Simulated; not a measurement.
## PtBr2 (1T sheet): how robust is the cRPA U?

Aim: hold the target of a cRPA run on PtBr2 (1T sheet) and move one thing at a time.

Main program and level: unnamed code; constrained RPA on PBEsol, plane waves, PAW.

### Step 1. Starting point

The cell holds 3 atoms: 1 Pt and 2 Br. Its edges and angles: a = 3.796 Å, b = 3.796 Å, c = 30.324 Å, α = 90.0°, β = 90.0°, γ = 120.0°. Vacuum lies along c.

The structure was relaxed with PBEsol. The structure was generated from a model, not taken from a measurement. The runs that relaxed it are not among those shown. The program's search for lower electronic states was switched off, so nothing shows that the state found is the lowest. Spin-orbit coupling is left out unless a step names it. The default PAW set here is soft_2. Its files were made with PBE. The Coulomb interaction is cut off across the vacuum.

### Step 2. Base: Pt eg, bands v1 to c1, 6×6×1 mesh, medium accuracy

Constrained RPA screens the interaction with every transition except those inside the target bands, which a later many-body model would treat itself.

Contents of input.yaml:

```yaml
crystal:
  lattice:
    - [0.0, -2.68434173, 2.68434173]
    - [2.68434173, 0.0, -2.68434173]
    - [17.50741215, 17.50741215, 17.50741215]
  atoms:
    - { symbol: Pt, position: [0.0, 0.0, 0.3176038264] }
    - { symbol: Br, position: [0.3333333333, 0.6666666667, 0.364040169] }
    - { symbol: Br, position: [0.6666666667, 0.3333333333, 0.2711674838] }
  periodic: [true, true, false]
kpoints:
  mp_grid: { grid: [6, 6, 1] }
hamiltonian:
  xc: pbesol
scf:
  occupations: { method: gaussian, width: 0.08 }
  n_extra_bands: 19
  max_iter: 150
  lower_state_search: "off"
output:
  crpa:
    kmesh: [6, 6, 1]
    target_bands: [v1, c1]
    projections: [{ species: Pt, l: d, shell: 5, orbitals: [dz2, dx2-y2] }]
  local_orbitals:
    kmesh: [12, 12, 1]
    orbitals: [{ species: Pt, l: d, shell: 5, orbitals: [dz2, dx2-y2] }]
    window: { bands: [v1, c1] }
    seedname: lo
```

The run is started by

```
$ dft run input.yaml --threads 8 --pin off --max-ram 14745MiB --backend cpu --events-out ev --progress --plain --runs-dir out
```

Numbers of over 12 decimals in the logs are rounded to 6 here.

The log of the run:

```text
scf.n_extra_bands = 19 over 16 filled bands (N_el = 32.0): the run solves 35 bands
Engine: dft, aarch64-unknown-linux-gnu
Pseudopotentials: kind: paw
Pseudopotential: Pt, paw, valence charge 18, recommended cutoff 420 eV (normal), Pt.paw
Pseudopotential: Br, paw, valence charge 7, recommended cutoff 420 eV (normal), Br.paw
Functional definition: PBEsol
  exchange = pbesol_x
  correlation = pbesol_c
Crystal: 3 atoms, lattice volume = 378.459 Å³
Basis set: ecut = 420 eV, 7397 PW (Γ)
Bands: 35, of which v1, the nominal top of the filled ones, is band 16 counted from 1 (15 counted from 0)
Symmetry: 12 space group operations
Space group: P-3m1 (ITA 164), of the structure as read, at distance tolerance 7.2e-5 Å
k-points: 7 of 36
Non-local potential: Pt, projectors of the file, l = 0: 3, l = 1: 2, l = 2: 2, l = 3: 1
Non-local potential: Br, projectors of the file, l = 0: 2, l = 1: 2, l = 2: 2
PAW form: soft (Blöchl's): semilocal exchange-correlation on the pseudo side does not see the compensation charge
PAW frozen core: Pt, regenerated for the run's functional, and the local potential with it (the file was generated under x = pbe(κ = 0.804, μ = 0.219515), c = pbe(β = 0.066725))
PAW frozen core: Br, regenerated for the run's functional, and the local potential with it (the file was generated under x = pbe(κ = 0.804, μ = 0.219515), c = pbe(β = 0.066725))
PAW one-centre angular grid: Pt, 590 points (default); XC on 64 Gauss nodes
PAW one-centre angular grid: Br, 110 points (default); XC on 64 Gauss nodes
Initial density: superposition of atomic densities (neutral atoms: chi_scale 0, normalization atom), corrected by the library's trained network
Initial wavefunctions: pseudopotential atomic-orbital guess
Functional: x = pbesol(κ = 0.804, μ = 0.123457), c = pbesol(β = 0.046)
SCF iter   1: F=—  HF=-17856.363845 eV  |F-HF|=—  |Δ(HF+E_count)|=         —  Δρ=3.40e-3  dr2=4.52e-2  ethr=1.77e-3  ⟨swp⟩=12.1  Hψ=1951  notcnv=0  defer=55
preconditioner: auto → LDOS  [insulator: Δε(μ)=0.274 eV  Ē_g=13.488 eV  σ=0.080 eV  W_gap=0.71  n_scr=16 (ndim 8)  ℏωp=9.4 eV  f_vac=0.780  D(μ)=6.01/eV (n_scr^D=16)  ε∞_Penn≈1.5  β→1.0]
SCF iter   2: F=—  HF=-17856.357112 eV  |F-HF|=—  |Δ(HF+E_count)|=   6.73e-3  Δρ=1.45e-3  dr2=1.64e-2  ethr=1.41e-4  ⟨swp⟩=3.6  Hψ=532  notcnv=0  defer=86
SCF iter   3: F=—  HF=-17856.356386 eV  |F-HF|=—  |Δ(HF+E_count)|=   7.26e-4  Δρ=1.19e-3  dr2=7.40e-3  ethr=5.13e-5  ⟨swp⟩=2.6  Hψ=311  notcnv=0  defer=86
SCF iter   4: F=—  HF=-17856.356243 eV  |F-HF|=—  |Δ(HF+E_count)|=   1.43e-4  Δρ=8.34e-4  dr2=4.56e-3  ethr=2.31e-5  ⟨swp⟩=2.7  Hψ=259  notcnv=0  defer=86
SCF iter   5: F=—  HF=-17856.355768 eV  |F-HF|=—  |Δ(HF+E_count)|=   4.74e-4  Δρ=4.49e-4  dr2=1.21e-3  ethr=1.43e-5  ⟨swp⟩=2.6  Hψ=224  notcnv=0  defer=86
[...]
SCF iter   9: F=-17856.355831 eV  HF=-17856.355831 eV  |F-HF|=1.83e-8  |Δ(HF+E_count)|=   2.17e-7  Δρ=2.88e-6  dr2=4.01e-8  ethr=3.13e-10  ⟨swp⟩=18.1  Hψ=1953  notcnv=0
SCF 1 converged in 9 iterations: F = -17856.355831 eV  dr2 = 4.01e-8
[...]
NSCF: frozen V_eff on 22 k-points
NSCF: frozen V_eff on 7 k-points
[...]
cRPA screening: q 1/36
cRPA screening: q 2/36
cRPA screening: q 8/36 (q-point 3)
cRPA screening: q 14/36 (q-point 4)
cRPA screening: q 17/36 (q-point 8)
cRPA screening: q 23/36 (q-point 9)
cRPA screening: q 35/36 (q-point 15)
SCF converged after 9 iterations
Free energy (F): -17856.355831 eV
Harris-Foulkes:  -17856.355831 eV  (|F-HF|=1.83e-8)
Internal energy: -17856.336360 eV  (E = F + TS)
E sigma→0 (E₀):  -17856.346096 eV
Entropy (-TS):   -0.019471 eV (-6.490 meV/atom)
Fermi energy:    -4.917700 eV
--- Per-component energies (eV) ---
  E_band       = -806.141808
  E_kinetic    = 903.406415
  E_local      = -50010.502166  (includes V_loc(G=0)·N_el)
  E_nonlocal   = 346.465285
  E_hartree    = 24388.089160
  E_xc         = -780.081281
  E_vxc        = -506.007591  (∫ρ·V_xc dr)
  E_paw        = -13723.508827  (= ΣΔE_a)
  E_vpaw       = -315.675311  (= ΣTr[D̂ρ^β])
  E_aug_tail   = 0.000192  (compensation charges beyond the density's cutoff)
  E_ewald      = 21019.323339
  E_core_change = 0.471522  (= ΣΔE_core)
  E_smearing   = -0.019471  (= −TS)
  E_closure    = 0.000000  (closes the sum)
  Σ components = -17856.355831   (vs F -17856.355831, Δ=0.00e0)
--- Band table (eV; the first three rows and the last of 7) ---
  k-point 0: bands = [... 12 lower, -7.6818, -7.6818, -7.0808, -4.4164, -4.4164, -2.5607, -1.0009, -0.3616, ... 15 higher]
  k-point 1: bands = [... 12 lower, -7.5928, -7.0156, -6.5806, -5.1088, -4.5950, -1.6925, -0.2343, 0.0814, ... 15 higher]
  k-point 2: bands = [... 12 lower, -7.6846, -6.9831, -6.6976, -4.9901, -4.6172, -1.5720, -0.1079, 0.9815, ... 15 higher]
  k-point 6: bands = [... 12 lower, -7.4455, -6.7780, -6.7780, -4.9520, -4.9520, -1.0571, 1.7510, 1.7510, ... 15 higher]
  the weakly bound empty levels are not read free of the cell's end (no_gap_told)
--- cRPA (band scheme, projected local orbitals): target bands 16..17 (1-based), 2 Wannier function(s), 6×6×1 mesh, 34 bands' worth read of 39 solved, ecut_chi 136.0 eV, v(q+G=0) probe_charge, pair densities all_electron ---
  bands read: the sum over 34 bands ends inside a degenerate multiplet in 2 slots, whose members it reads at an even weight; the widest, k=14: bands 34 to 35 (counted from 1) at 1/2 each
  χ-basis size per q: N_G = 1352..1425
  window electrons = 2.0000, filled by tetrahedron_uncorrected; constrained ε̄⁻¹(q = 0, 0) head = 0.639102; min gauge Gram eig = 0.3924
  Kanamori averages over each shell's own Wannier functions (sites counted from 0, functions from 1):
    Site 0, 5D, 2 of 5 d orbitals (Wannier functions 1, 2; wannier90's mr 1, 4):
      screened: U = 2.5737 eV, U' = 2.1303 eV, J = 0.2217 eV
      screened, to within: U = 7.3e-3 eV, U' = 7.3e-3 eV, J = 2.9e-4 eV
      bare: V = 8.4025 eV, V' = 7.5802 eV, J = 0.4112 eV
  Hermiticity witness max|P − P†| over intra, direct and exchange elements: 6.22e-15 eV (screened), 8.88e-16 eV (bare)
  Reality witness max|Im| over intra, direct and exchange elements: 2.49e-16 eV (screened), 1.63e-17 eV (bare)
```

Wall time 58 s (8 threads of Arm Neoverse V2, shared host); peak memory 2.8 GiB; 7.1 min of CPU time.

Numbers from this step:

```
U                                                 : 2.574 eV
U prime (inter-orbital)                           : 2.130 eV
J                                                 : 0.2217 eV
bare V                                            : 8.402 eV
bare J                                            : 0.4112 eV
stated bound on U                                 : 0.007251 eV
U over bare V                                     : 0.3063
electrons in the window                           : 2.000
head of the constrained inverse dielectric matrix : 0.6391
least eigenvalue of the projection's overlap      : 0.3924
target functions                                  : 2
bands in the sums                                 : 34
r.m.s. miss of the model bands                    : 2.58e-4 eV
width of the target bands                         : 0.8119 eV
weight of the projected orbitals in the window    : 0.4888
```

On the Pt eg shell, screening brings the on-site interaction from 8.4 eV down to U = 2.57 eV.

### Step 3. Changed: 3×3×1 mesh

input.yaml, as its differences from that of step 2:

```diff
@@ -21,9 +21,4 @@
   crpa:
-    kmesh: [6, 6, 1]
+    kmesh: [3, 3, 1]
     target_bands: [v1, c1]
     projections: [{ species: Pt, l: d, shell: 5, orbitals: [dz2, dx2-y2] }]
-  local_orbitals:
-    kmesh: [12, 12, 1]
-    orbitals: [{ species: Pt, l: d, shell: 5, orbitals: [dz2, dx2-y2] }]
-    window: { bands: [v1, c1] }
-    seedname: lo
```

The log of the run:

```text
[...]
Crystal: 3 atoms, lattice volume = 378.459 Å³
Basis set: ecut = 420 eV, 7397 PW (Γ)
Bands: 35, of which v1, the nominal top of the filled ones, is band 16 counted from 1 (15 counted from 0)
Symmetry: 12 space group operations
[...]
k-points: 7 of 36
[...]
SCF iter   1: F=—  HF=-17856.363845 eV  |F-HF|=—  |Δ(HF+E_count)|=         —  Δρ=3.40e-3  dr2=4.52e-2  ethr=1.77e-3  ⟨swp⟩=12.1  Hψ=1951  notcnv=0  defer=55
[...]
SCF iter   9: F=-17856.355831 eV  HF=-17856.355831 eV  |F-HF|=1.83e-8  |Δ(HF+E_count)|=   2.17e-7  Δρ=2.88e-6  dr2=4.01e-8  ethr=3.13e-10  ⟨swp⟩=18.1  Hψ=1953  notcnv=0
SCF 1 converged in 9 iterations: F = -17856.355831 eV  dr2 = 4.01e-8
[...]
NSCF: frozen V_eff on 3 k-points
[...]
cRPA screening: q 1/9
cRPA screening: q 2/9
cRPA screening: q 8/9 (q-point 5)
SCF converged after 9 iterations
Free energy (F): -17856.355831 eV
[...]
Internal energy: -17856.336360 eV  (E = F + TS)
E sigma→0 (E₀):  -17856.346096 eV
Entropy (-TS):   -0.019471 eV (-6.490 meV/atom)
Fermi energy:    -4.917700 eV
[...]
--- Band table (eV; the first three rows and the last of 7) ---
  k-point 0: bands = [... 12 lower, -7.6818, -7.6818, -7.0808, -4.4164, -4.4164, -2.5607, -1.0009, -0.3616, ... 15 higher]
  k-point 1: bands = [... 12 lower, -7.5928, -7.0156, -6.5806, -5.1088, -4.5950, -1.6925, -0.2343, 0.0814, ... 15 higher]
  k-point 2: bands = [... 12 lower, -7.6846, -6.9831, -6.6976, -4.9901, -4.6172, -1.5720, -0.1079, 0.9815, ... 15 higher]
  k-point 6: bands = [... 12 lower, -7.4455, -6.7780, -6.7780, -4.9520, -4.9520, -1.0571, 1.7510, 1.7510, ... 15 higher]
  the weakly bound empty levels are not read free of the cell's end (no_gap_told)
[...]
χ-basis size per q: N_G = 1358..1425
[...]
Site 0, 5D, 2 of 5 d orbitals (Wannier functions 1, 2; wannier90's mr 1, 4):
      screened: U = 2.6098 eV, U' = 2.1611 eV, J = 0.2243 eV
      screened, to within: U = 7.8e-3 eV, U' = 7.8e-3 eV, J = 3.3e-4 eV
      bare: V = 8.5995 eV, V' = 7.7739 eV, J = 0.4128 eV
[...]
```

Run time: 16 s. Hardware: 8 threads; peak memory 2.6 GiB.

This step gave:

| Item | Value |
| --- | --- |
| U | 2.610 eV |
| U prime (inter-orbital) | 2.161 eV |
| J | 0.2243 eV |
| bare V | 8.600 eV |
| bare J | 0.4128 eV |
| stated bound on U | 0.007718 eV |
| U over bare V | 0.3035 |
| electrons in the window | 2.000 |
| head of the constrained inverse dielectric matrix | 0.6048 |
| least eigenvalue of the projection's overlap | 0.3924 |
| target functions | 2 |
| bands in the sums | 34 |
| width of the target bands | 0.8119 eV |
| weight of the projected orbitals in the window | 0.4888 |

On the Pt eg shell, screening brings the on-site interaction from 8.6 eV down to U = 2.61 eV.

### Step 4. Changed: sums over states on smooth products

input.yaml, as its differences from that of step 3:

```diff
@@ -21,4 +21,8 @@
   crpa:
-    kmesh: [3, 3, 1]
+    kmesh: [6, 6, 1]
     target_bands: [v1, c1]
     projections: [{ species: Pt, l: d, shell: 5, orbitals: [dz2, dx2-y2] }]
+    accuracy: sum_over_states
+    pair_densities: pseudo
+    n_empty_bands: 32
+    ecut_chi: 136
```

The log of the run:

```text
[...]
Crystal: 3 atoms, lattice volume = 378.459 Å³
Basis set: ecut = 420 eV, 7397 PW (Γ)
Bands: 35, of which v1, the nominal top of the filled ones, is band 16 counted from 1 (15 counted from 0)
Symmetry: 12 space group operations
[...]
k-points: 7 of 36
[...]
χ-basis size per q: N_G = 1352..1425
[...]
U and J over all bands: no bound (output.crpa.accuracy: sum_over_states); those below are of the sums over the bands read on the sphere of ecut_chi alone
[...]
Site 0, 5D, 2 of 5 d orbitals (Wannier functions 1, 2; wannier90's mr 1, 4):
      screened: U = 2.7909 eV, U' = 2.2405 eV, J = 0.2752 eV
      bare: V = 8.4025 eV, V' = 7.5802 eV, J = 0.4112 eV
[...]
[key lines of the parts left out:]
SCF converged after 9 iterations
Free energy (F): -17856.355831 eV
Fermi energy:    -4.917700 eV
```

Run time: 6.2 s. Hardware: 8 threads; peak memory 0.88 GiB.

This variant gives U = 2.79 eV against 2.57 eV. It is a finite sum over empty states with no bound on its error and stays out of the table below.

### Step 5. Changed: smooth pair densities

input.yaml, as its differences from that of step 4:

```diff
@@ -24,5 +24,2 @@
     projections: [{ species: Pt, l: d, shell: 5, orbitals: [dz2, dx2-y2] }]
-    accuracy: sum_over_states
     pair_densities: pseudo
-    n_empty_bands: 32
-    ecut_chi: 136
```

The log of the run:

```text
[...]
Crystal: 3 atoms, lattice volume = 378.459 Å³
Basis set: ecut = 420 eV, 7397 PW (Γ)
Bands: 35, of which v1, the nominal top of the filled ones, is band 16 counted from 1 (15 counted from 0)
Symmetry: 12 space group operations
[...]
k-points: 7 of 36
[...]
the weakly bound empty levels are not read free of the cell's end (no_gap_told)
[...]
χ-basis size per q: N_G = 1352..1425
[...]
Site 0, 5D, 2 of 5 d orbitals (Wannier functions 1, 2; wannier90's mr 1, 4):
      screened: U = 2.5863 eV, U' = 2.1254 eV, J = 0.2304 eV
      screened, to within: U = 5.6e-3 eV, U' = 5.6e-3 eV, J = 1.2e-4 eV
      screened, sum over states alone: U = 2.8593 eV, U' = 2.3010 eV, J = 0.2792 eV
      bare: V = 8.4025 eV, V' = 7.5802 eV, J = 0.4112 eV
[...]
[key lines of the parts left out:]
SCF converged after 9 iterations
Free energy (F): -17856.355831 eV
Fermi energy:    -4.917700 eV
```

The job ended after 48 s (8 threads; peak memory 2.5 GiB; 6.1 min of CPU time).

Numbers from this step:

| Property | Result |
| --- | --- |
| U | 2.586 eV |
| U prime (inter-orbital) | 2.125 eV |
| J | 0.2304 eV |
| bare V | 8.402 eV |
| bare J | 0.4112 eV |
| stated bound on U | 0.005557 eV |
| U over bare V | 0.3078 |
| electrons in the window | 2.000 |
| head of the constrained inverse dielectric matrix | 0.6394 |
| least eigenvalue of the projection's overlap | 0.3924 |
| target functions | 2 |
| bands in the sums | 34 |
| width of the target bands | 0.8119 eV |
| weight of the projected orbitals in the window | 0.4888 |

On the Pt eg shell, screening brings the on-site interaction from 8.4 eV down to U = 2.59 eV.

(Continued in part 2 of 2.)

[Paths, hosts, dates, memory and timing lines, banners, echoed tables and standing remarks are left out of the program output.]

[Logs are printed without paths, hosts, clocks, repeated set-up lines and the standing remarks that a program may print on its own settings, such as how far it seeks lower states.]

[Runs of the session that timed out or met a known fault of the program may be left out.]

[Hosts, paths, dates, database ids (printed as entryN), source tags and the programs' standing remarks are cut or masked in the printed files.]
